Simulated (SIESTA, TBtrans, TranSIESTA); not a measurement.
# Transport through 1 layer of Au in Al(111), on the host's in-plane sites, first of a series

Aim: the trend of the conductance over a series that starts from 1 layer of Au in Al(111), on the host's in-plane sites. The current runs along the third cell vector; the first and last atoms are layers of the leads.

Method: LDA, numerical atomic orbitals (DZP), PseudoDojo norm-conserving files converted to PSML; Green functions with half-infinite leads, in the first sound run; inputs show where later runs differ, in SIESTA 5.4.2, TranSIESTA 5.4.2 and TBtrans 5.4.2.

### 1. The structure

The cell holds 15 atoms: 14 Al and 1 Au. Cell: a = 2.857 Å, b = 2.857 Å, c = 35.220 Å, α = 90.0°, β = 90.0°, γ = 60.0°. Regions: left electrode layer, 3 atoms (3 Al); scattering region, 9 atoms (8 Al and 1 Au); right electrode layer, 3 atoms (3 Al). The structure's axis is c.

Coordinates:

```xyz
15
Lattice="2.8567 0.0000 0.0000 1.4284 2.4740 0.0000 0.0000 0.0000 35.2199" Properties=species:S:1:pos:R:3 pbc="T T T"
Al    0.0000    0.0000    1.1662
Al    1.4284    0.8247    3.4987
Al    2.8567    1.6493    5.8312
Al    0.0000    0.0000    8.1637
Al    1.4284    0.8247   10.4962
Al    2.8567    1.6493   12.8287
Au    0.0000    0.0000   15.2775
Al    1.4284    0.8247   17.7262
Al    2.8567    1.6493   20.0587
Al    0.0000    0.0000   22.3912
Al    1.4284    0.8247   24.7237
Al    2.8567    1.6493   27.0562
Al    0.0000    0.0000   29.3887
Al    1.4284    0.8247   31.7212
Al    2.8567    1.6493   34.0537
```

### 2. Bulk run of the lead

The half-infinite leads enter through self-energies, which come from the Hamiltonian of one bulk principal layer. This run also gives the lead's Fermi level, to which the junction is matched.

Contents of ELEC.fdf:

```
SystemLabel ELEC
NumberOfAtoms 3
NumberOfSpecies 2
%block ChemicalSpeciesLabel
  1 13 Al
  2 79 Au
%endblock ChemicalSpeciesLabel
LatticeConstant 1.0 Ang
%block LatticeVectors
  2.856711 0.000000 0.000000
  1.428356 2.473985 0.000000
  0.000000 0.000000 6.997485
%endblock LatticeVectors
AtomicCoordinatesFormat Ang
%block AtomicCoordinatesAndAtomicSpecies
  0.000000 0.000000 1.166248 1
  1.428356 0.824662 3.498743 1
  2.856711 1.649323 5.831238 1
%endblock AtomicCoordinatesAndAtomicSpecies
XC.Functional LDA
XC.Authors PW92
PAO.BasisSize DZP
PAO.EnergyShift 0.01 Ry
PAO.SplitNorm 0.15
Mesh.Cutoff 300 Ry
ElectronicTemperature 300 K
Spin non-polarized
MaxSCFIterations 200
SCF.MustConverge true
SCF.DM.Tolerance 0.0001
SCF.H.Tolerance 0.001 eV
SCF.Mixer.Method Pulay
SCF.Mixer.Weight 0.05
SCF.Mixer.History 10
WriteMullikenPop 1
%block kgrid.MonkhorstPack
  10 0 0 0.0
  0 10 0 0.0
  0 0 14 0.0
%endblock kgrid.MonkhorstPack
Diag.ParallelOverK true
TS.HS.Save true
TS.DE.Save true
```

On the command line:

```bash
OMP_NUM_THREADS=1 mpirun -n 4 siesta ELEC.fdf > s0.lead.out
```

Log:

```text
[set-up: chosen lines alone; mixer, timer, moment and ruler lines and repeats of a warning are left out throughout]
                           *  WELCOME TO SIESTA  *
reinit: Reading from file ELEC.fdf
reinit: System Label: ELEC
Semicore shell(s) with  8 electrons included in the valence for Au
%block PAO.Basis                 # Define Basis set
# WARNING: This information might be incomplete!
Al                    2                    # Species label, number of l-shells
 n=3   0   2                         # n, l, Nzeta
   6.130      4.449
   1.000      1.000
 n=3   1   2 P   1                   # n, l, Nzeta, Polarization, NzetaPol
   7.953      5.877
   1.000      1.000
Au                    5                    # Species label, number of l-shells
 n=5   0   1                         # n, l, Nzeta
   2.437
   1.000
 n=6   0   2                         # n, l, Nzeta
   6.057      4.400
   1.000      1.000
 n=5   1   1                         # n, l, Nzeta
   2.867
   1.000
 n=6   1   1                         # n, l, Nzeta
   6.057
   1.000
 n=5   2   2                         # n, l, Nzeta
   4.668      3.132
   1.000      1.000
%endblock PAO.Basis
siesta: System type = bulk
initatomlists: Number of atoms, orbitals, and projectors:      3    39    54
redata: Spin configuration                          = none
redata: Mesh Cutoff                                 =   300.0000 Ry
redata: Max. number of SCF Iter                     =      200
Total number of electrons:     9.000000
siesta: k-grid: Number of k-points = 760
Attempting to read DM from file... Failed...
InitMesh: MESH = 30 x 30 x 80 = 72000
InitMesh: Mesh cutoff (required, used) =   300.000   361.242 Ry
[...]
iscf     Eharris(eV)        E_KS(eV)     FreeEng(eV)     dDmax    Ef(eV) dHmax(eV)
   scf:    1     -183.897341     -192.604008     -192.607755  1.649278 -4.699491  0.100321
   scf:    2     -192.605078     -192.604543     -192.608300  0.002198 -4.701550  0.094993
   scf:    3     -192.613643     -192.609236     -192.613064  0.036440 -4.738724  0.000644
   scf:    4     -192.609236     -192.609236     -192.613064  0.000127 -4.738623  0.000403
   scf:    5     -192.609236     -192.609236     -192.613064  0.000106 -4.738846  0.000088
   scf:    6     -192.609236     -192.609236     -192.613064  0.000007 -4.738858  0.000055
SCF Convergence by DM+H criterion
max |DM_out - DM_in|         :     0.0000066147
max |H_out - H_in|      (eV) :     0.0000546169
SCF cycle converged after 6 iterations
[...]
siesta: E_KS(eV) =             -192.6092
[...]
Max    0.000052    constrained
[...]
siesta: Final energy (eV):
siesta:  Band Struct. =     -83.519320
siesta:       Kinetic =      69.659723
siesta:       Hartree =       0.268815
siesta:         Edftu =       0.000000
siesta:       Eso     =       0.000000
siesta:    Ext. field =       0.000000
siesta:         Exch. =     -76.520311
siesta:         Corr. =     -14.232819
siesta:     Bulk bias =       0.000000
siesta:   Exch.-corr. =     -90.753130
siesta:  Ion-electron =     -64.738887
siesta:       Ion-ion =    -107.045756
siesta:       Ekinion =       0.000000
siesta: D3 dispersion =       0.000000
siesta:         Total =    -192.609236
siesta:         Fermi =      -4.738858
[...]
WARNING: BASIS_ENTHALPY and BASIS_HARRIS_ENTHALPY files are deprecated. They will be removed in future releases.
[...]
Mulliken Atomic Populations:
Atom #   charge [q] valence [e]  Species
     1     0.000008    2.999992  Al
     2    -0.000016    3.000016  Al
     3     0.000008    2.999992  Al
--------------------
 Total    -0.000000
[...]
Job completed
Job completed
```

The job ended after 11 s (4 MPI ranks of Arm Neoverse V2, shared host; peak memory 0.76 GiB).

This step gave:

| Item | Value |
| --- | --- |
| free energy | -192.6131 eV |
| Fermi energy | -4.739 eV |
| orbitals | 39 |
| largest coupling past the next principal layer | 6.47e-8 eV |

SIESTA lists orbital radii in bohr. The longest on the lead's atoms, 7.95 bohr, is 4.21 Å, so two such orbitals overlap up to 8.42 Å; the nearest atoms of layers two apart are 9.47 Å apart. The projectors of the pseudopotentials let the Hamiltonian reach a little farther than the overlap.

The open system couples each principal layer to its neighbours alone. The stored Hamiltonian's elements past the next layer are 6.5e-8 eV at most, small enough to leave out.

### 3. Self-consistent junction, 0 V, 15 atoms, case layers 1

This step: LDA, numerical atomic orbitals (DZP), PseudoDojo norm-conserving files converted to PSML; open system by non-equilibrium Green functions (TranSIESTA 5.4.2).

Now the junction itself. A periodic cycle gives a start, then the density is found from Green functions with open boundaries, summed on a complex contour that starts below the deepest valence shell.

Contents of DEV.fdf:

```
SystemLabel DEV
NumberOfAtoms 15
NumberOfSpecies 2
%block ChemicalSpeciesLabel
  1 13 Al
  2 79 Au
%endblock ChemicalSpeciesLabel
LatticeConstant 1.0 Ang
%block LatticeVectors
  2.856711 0.000000 0.000000
  1.428356 2.473985 0.000000
  0.000000 0.000000 35.219916
%endblock LatticeVectors
AtomicCoordinatesFormat Ang
%block AtomicCoordinatesAndAtomicSpecies
  0.000000 0.000000 1.166248 1
  1.428356 0.824662 3.498743 1
  2.856711 1.649323 5.831238 1
  0.000000 0.000000 8.163733 1
  1.428356 0.824662 10.496228 1
  2.856711 1.649323 12.828723 1
  0.000000 0.000000 15.277463 2
  1.428356 0.824662 17.726203 1
  2.856711 1.649323 20.058698 1
  0.000000 0.000000 22.391193 1
  1.428356 0.824662 24.723688 1
  2.856711 1.649323 27.056183 1
  0.000000 0.000000 29.388678 1
  1.428356 0.824662 31.721173 1
  2.856711 1.649323 34.053669 1
%endblock AtomicCoordinatesAndAtomicSpecies
XC.Functional LDA
XC.Authors PW92
PAO.BasisSize DZP
PAO.EnergyShift 0.01 Ry
PAO.SplitNorm 0.15
Mesh.Cutoff 300 Ry
ElectronicTemperature 300 K
Spin non-polarized
MaxSCFIterations 200
SCF.MustConverge true
SCF.DM.Tolerance 0.002
SCF.H.Tolerance 0.03 eV
TS.SCF.DM.Tolerance 0.0001
TS.SCF.H.Tolerance 2.205e-04 Ry
SCF.Mixer.Method Pulay
SCF.Mixer.Weight 0.05
SCF.Mixer.History 10
WriteMullikenPop 1
%block kgrid.MonkhorstPack
  10 0 0 0.0
  0 10 0 0.0
  0 0 2 0.0
%endblock kgrid.MonkhorstPack
%block TS.Elecs
  Left
  Right
%endblock TS.Elecs
%block TS.Elec.Left
  HS ELEC.TSHS
  DM-init bulk
  chemical-potential Left
  semi-inf-direction -A3
  electrode-position 1
  bulk true
  Eta 0.0001 eV
  Out-of-core true
  tbt.Out-of-core false
%endblock TS.Elec.Left
%block TS.Elec.Right
  HS ELEC.TSHS
  DM-init bulk
  chemical-potential Right
  semi-inf-direction +A3
  electrode-position end -1
  bulk true
  Eta 0.0001 eV
  Out-of-core true
  tbt.Out-of-core false
%endblock TS.Elec.Right
%block TS.ChemPots
  Left
  Right
%endblock TS.ChemPots
%block TS.ChemPot.Left
  mu V/2
  contour.eq
    begin
      C-Left
      T-Left
    end
%endblock TS.ChemPot.Left
%block TS.Contour.C-Left
  part circle
  from -130.0 eV + V/2 to -10 kT + V/2
  points 40
  method g-legendre
%endblock TS.Contour.C-Left
%block TS.Contour.T-Left
  part tail
  from prev to inf
  points 10
  method g-fermi
%endblock TS.Contour.T-Left
%block TS.ChemPot.Right
  mu -V/2
  contour.eq
    begin
      C-Right
      T-Right
    end
%endblock TS.ChemPot.Right
%block TS.Contour.C-Right
  part circle
  from -130.0 eV - V/2 to -10 kT - V/2
  points 40
  method g-legendre
%endblock TS.Contour.C-Right
%block TS.Contour.T-Right
  part tail
  from prev to inf
  points 10
  method g-fermi
%endblock TS.Contour.T-Right
TS.Elecs.Neglect.Principal true
TS.Contours.Eq.Pole 2.5 eV
%block TS.Contours.nEq
  neq
%endblock TS.Contours.nEq
%block TS.Contour.nEq.neq
  part line
  from -|V|/2 - 5 kT to |V|/2 + 5 kT
  delta 0.02 eV
  method mid-rule
%endblock TS.Contour.nEq.neq
Diag.ParallelOverK true
SaveElectrostaticPotential true
DM.UseSaveDM true
SolutionMethod transiesta
TS.Voltage 0 eV
TS.SCF.dQ.Converge false
TS.Contours.nEq.Eta 0.005 eV
```

On the command line:

```bash
OMP_NUM_THREADS=1 mpirun -n 4 siesta DEV.fdf > s0.scf0.out
```

Log:

```text
[set-up: chosen lines alone; mixer, timer, moment and ruler lines and repeats of a warning are left out throughout]
                           *  WELCOME TO SIESTA  *
reinit: Reading from file DEV.fdf
reinit: System Label: DEV
Semicore shell(s) with  8 electrons included in the valence for Au
# WARNING: This information might be incomplete!
siesta: System type = bulk
initatomlists: Number of atoms, orbitals, and projectors:     15   201   277
redata: Spin configuration                          = none
redata: Mesh Cutoff                                 =   300.0000 Ry
redata: Max. number of SCF Iter                     =      200
Total number of electrons:    61.000000
siesta: k-grid: Number of k-points = 116
Electrode: Left has very few k-points in the semi-infinite direction, at least 20 is recommended.
ts: Voltage                                         =    0.0000 Volts
ts: Electronic temperature                          =  300.000000 K
ts: Solution method                                 =    BTD
ts:           >> Electrodes <<
ts: >> Left
ts:   Semi-infinite direction for electrode         = negative wrt. E3
ts:   Chemical shift                                =    0.000000 eV
ts:   Electronic temperature                        =  300.000000 K
ts:   Bulk H, S in electrode region                 =    T
ts: >> Right
ts:   Semi-infinite direction for electrode         = positive wrt. E3
ts:   Chemical shift                                =    0.000000 eV
ts:   Electronic temperature                        =  300.000000 K
ts:   Bulk H, S in electrode region                 =    T
ts:            >> Residual contour <<
ts:    Number of poles                              =   16
ts:          >> Equilibrium contour <<
 Left principal cell is extending out with 384 elements:
    Atom 3 connects with atom 1
    Orbital 37 connects with orbital 11
    Hamiltonian value: |H(37,6368)|@R=2 =  0.647E-07 eV
    Overlap          :  S(37,6368)|@R=2 =   0.00
 Right principal cell is extending out with 384 elements:
    Atom 1 connects with atom 3
    Orbital 11 connects with orbital 37
    Hamiltonian value: |H(11,9826)|@R=-2 =  0.647E-07 eV
    Overlap          :  S(11,9826)|@R=-2 =   0.00
Attempting to read DM, EDM from TSDE file... Failed...
Attempting to read DM from file... Failed...
transiesta: Initialization run using siesta
InitMesh: MESH = 30 x 30 x 384 = 345600
InitMesh: Mesh cutoff (required, used) =   300.000   328.540 Ry
[...]
iscf     Eharris(eV)        E_KS(eV)     FreeEng(eV)     dDmax    Ef(eV) dHmax(eV)
   scf:    1    -1076.758470    -3651.752211    -3651.767804  1.592330 -3.873084658.026627
   scf:    2    81257.600389    20681.193494    20681.178461  7.510889-16.889167**********
   scf:    3   -11608.133029    -4032.576436    -4032.591797  6.562703 -5.721572526.469330
   scf:    4    -5150.914739    -4875.171731    -4875.184748  1.354091 -4.843173 98.456817
   scf:    5    -4920.353970    -4903.620656    -4903.633267  0.156897 -4.884733 52.793384
   scf:    6    -4871.166860    -4903.210345    -4903.226111  0.115166 -4.561384 58.065646
   scf:    7    -4863.717064    -4902.346686    -4902.361676  0.035206 -5.115742 48.690440
   scf:    8    -4900.776349    -4901.836519    -4901.851133  0.045472 -5.146207 57.696314
   scf:    9    -4915.446017    -4911.152399    -4911.166737  0.053721 -4.915101 26.658858
   scf:   10    -4880.353470    -4902.432602    -4902.448380  0.087784 -5.033163 26.282632
   scf:   11    -4891.847784    -4909.784763    -4909.798114  0.117376 -4.808555 16.225428
   scf:   12    -4905.312393    -4910.991440    -4911.005996  0.033565 -5.023071 27.379607
   scf:   13    -4907.045463    -4909.890654    -4909.905550  0.067357 -5.173279 22.923600
   scf:   14    -4907.416978    -4912.050708    -4912.067120  0.018519 -4.892033 20.644463
   scf:   15    -4907.887074    -4912.102740    -4912.117616  0.017988 -5.049653 15.889093
   scf:   16    -4911.889038    -4913.046173    -4913.062240  0.010751 -4.954192  7.703831
   scf:   17    -4912.854561    -4913.113910    -4913.129929  0.006564 -5.003259  2.575144
   scf:   18    -4913.225768    -4913.176162    -4913.192216  0.002290 -4.997144  1.475541
   scf:   19    -4913.208000    -4913.192918    -4913.208967  0.000754 -4.997444  1.143860
   scf:   20    -4913.215725    -4913.225663    -4913.241547  0.005752 -4.993643  0.240895
   scf:   21    -4913.226045    -4913.226486    -4913.242401  0.001343 -5.003575  0.078085
   scf:   22    -4913.226656    -4913.226578    -4913.242495  0.000967 -5.004559  0.053187
   scf:   23    -4913.226686    -4913.226651    -4913.242566  0.001694 -5.004905  0.023267
SCF Convergence by DM+H criterion
max |DM_out - DM_in|         :     0.0016944589
max |H_out - H_in|      (eV) :     0.0232669205
SCF cycle converged after 23 iterations
[...]
*  WELCOME TO TRANSIESTA  *
[...]
transiesta: Initializing bulk DM in electrodes.
[...]
transiesta: Charge distribution, target =     61.00000
Total charge                  [Q]  :     60.99438
Device                        [D]  :     42.05218
Left                          [E1] :     8.03824
Left                 / device [C1] :     0.94767
Right                         [E2] :     8.03824
Right                / device [C2] :     0.95629
Other                         [O]  :      0.96176
Excess charge                [dQ]  : -5.62213E-03
ts-q:         D        E1        C1        E2        C2         dQ
[... further lines left out ...]
ts-q:    42.060     8.038     0.947     8.038     0.967  0.121E-01
ts-scf:   22    -5114.039309    -5113.856329    -5113.856329  0.006867 -5.004905  0.776750
ts-q:    42.053     8.038     0.947     8.038     0.966  0.406E-02
ts-scf:   23    -5113.683901    -5113.773170    -5113.773170  0.001676 -5.004905  0.381089
ts-q:    42.048     8.038     0.948     8.038     0.963 -0.282E-02
ts-scf:   24    -5113.613792    -5113.696334    -5113.696334  0.001501 -5.004905  0.121771
ts-q:    42.054     8.038     0.948     8.038     0.964  0.495E-02
ts-scf:   25    -5113.862682    -5113.777954    -5113.777954  0.001497 -5.004905  0.218613
ts-q:    42.049     8.038     0.949     8.038     0.962 -0.250E-02
ts-scf:   26    -5113.613018    -5113.698380    -5113.698380  0.002594 -5.004905  0.225605
ts-q:    42.053     8.038     0.949     8.038     0.963  0.274E-02
ts-scf:   27    -5113.812047    -5113.754256    -5113.754256  0.001128 -5.004905  0.068315
ts-q:    42.052     8.038     0.948     8.038     0.963  0.176E-02
ts-scf:   28    -5113.733464    -5113.744123    -5113.744123  0.000259 -5.004905  0.046211
ts-q:    42.052     8.038     0.948     8.038     0.963  0.110E-02
ts-scf:   29    -5113.730352    -5113.737417    -5113.737417  0.000256 -5.004905  0.011152
ts-q:    42.052     8.038     0.948     8.038     0.963  0.104E-02
ts-scf:   30    -5113.737293    -5113.737372    -5113.737372  0.000177 -5.004905  0.010160
ts-q:    42.052     8.038     0.948     8.038     0.963  0.963E-03
ts-scf:   31    -5113.734963    -5113.736189    -5113.736189  0.000033 -5.004905  0.004540
ts-q:    42.052     8.038     0.948     8.038     0.963  0.113E-02
ts-scf:   32    -5113.740163    -5113.738134    -5113.738134  0.000073 -5.004905  0.010095
ts-q:    42.052     8.038     0.948     8.038     0.963  0.108E-02
ts-scf:   33    -5113.737593    -5113.737875    -5113.737875  0.000066 -5.004905  0.002926
SCF Convergence by DM+H criterion
max |DM_out - DM_in|         :     0.0000662173
max |H_out - H_in|      (eV) :     0.0029264246
     Q(TS) - Q(dev)          :     0.0010831609
SCF cycle converged after 33 iterations
[...]
siesta: E_KS(eV) =            -4913.2377
[...]
Max    0.678250    constrained
[...]
Max    0.678250    constrained
[...]
transiesta: Charge distribution, target =     61.00000
Total charge                  [Q]  :     61.00108
Device                        [D]  :     42.05212
Left                          [E1] :     8.03824
Left                 / device [C1] :     0.94807
Right                         [E2] :     8.03824
Right                / device [C2] :     0.96266
Other                         [O]  :      0.96176
Excess charge                [dQ]  :  1.08316E-03
[...]
siesta: Final energy (eV):
siesta:  Band Struct. =   -1108.630858
siesta:       Kinetic =    1476.847820
siesta:       Hartree =    9157.789340
siesta:         Edftu =       0.000000
siesta:       Eso     =       0.000000
siesta:    Ext. field =       0.000000
siesta:         Exch. =    -985.941045
siesta:         Corr. =    -120.588007
siesta:     Bulk bias =       0.000000
siesta:   Exch.-corr. =   -1106.529052
siesta:  Ion-electron =  -19979.150577
siesta:       Ion-ion =    5537.804769
siesta:       Ekinion =       0.000000
siesta: D3 dispersion =       0.000000
siesta:         Total =   -4913.237700
ts:         E-dN  =       0.000000
ts:     Band Stru =    -947.287641
ts:       Kinetic =    1343.222077
ts:      Ion-elec =  -20046.025009
ts:         Total =   -5113.737875
siesta:         Fermi =      -5.004905
siesta: Atomic forces (eV/Ang):
siesta:      1    0.000000    0.000000   -0.000885
siesta:      2   -0.000002   -0.000002   -0.012437
siesta:      3    0.000000   -0.000002   -0.184397
siesta:      4    0.000001    0.000003   -0.006315
siesta:      5    0.000000   -0.000000    0.061194
siesta:      6   -0.000000    0.000001    0.677218
siesta:      7   -0.000000   -0.000001   -0.003286
siesta:      8   -0.000001   -0.000000   -0.678250
siesta:      9    0.000001    0.000001   -0.061523
siesta:     10    0.000000    0.000000    0.004584
siesta:     11   -0.000001   -0.000001    0.006373
siesta:     12    0.000002    0.000004   -0.015341
siesta:     13    0.000000   -0.000002    0.195300
siesta:     14   -0.000002   -0.000001    0.011997
siesta:     15    0.000000    0.000000    0.002408
siesta: ----------------------------------------
siesta:    Tot    0.000000    0.000000   -0.003358
[...]
WARNING: BASIS_ENTHALPY and BASIS_HARRIS_ENTHALPY files are deprecated. They will be removed in future releases.
[...]
Mulliken Atomic Populations:
Atom #   charge [q] valence [e]  Species
     1     0.000009    2.999991  Al
     2     0.000205    2.999795  Al
     3     0.006634    2.993366  Al
     4     0.005068    2.994932  Al
     5     0.027518    2.972482  Al
     6    -0.257685    3.257685  Al
     7     0.435757   18.564243  Au
     8    -0.257902    3.257902  Al
     9     0.027523    2.972477  Al
    10     0.008229    2.991771  Al
    11     0.002795    2.997205  Al
    12     0.001217    2.998783  Al
    13    -0.000589    3.000589  Al
    14     0.000130    2.999870  Al
    15     0.000009    2.999991  Al
--------------------
 Total    -0.001083
[...]
Job completed
Job completed
```

It took 3.7 min on 4 MPI ranks; peak memory 1.2 GiB.

This step gave:

```yaml
orbitals: 201
excess_charge_of_the_open_region: 0.00108 e
```

The open region is not held to a fixed charge; it ends 0.0011 electron over neutrality, which is small.

(Part 1 of 4 ends here.)

[Logs are printed without paths, hosts, clocks, repeated set-up lines and the standing remarks that a program may print on its own settings, such as how far it seeks lower states.]

[Hosts, paths, dates, database ids (printed as entryN), source tags and the programs' standing remarks are cut or masked in the printed files.]

[The hand estimate by Mott's formula is printed only where it lies within 25 % of the full integral.]
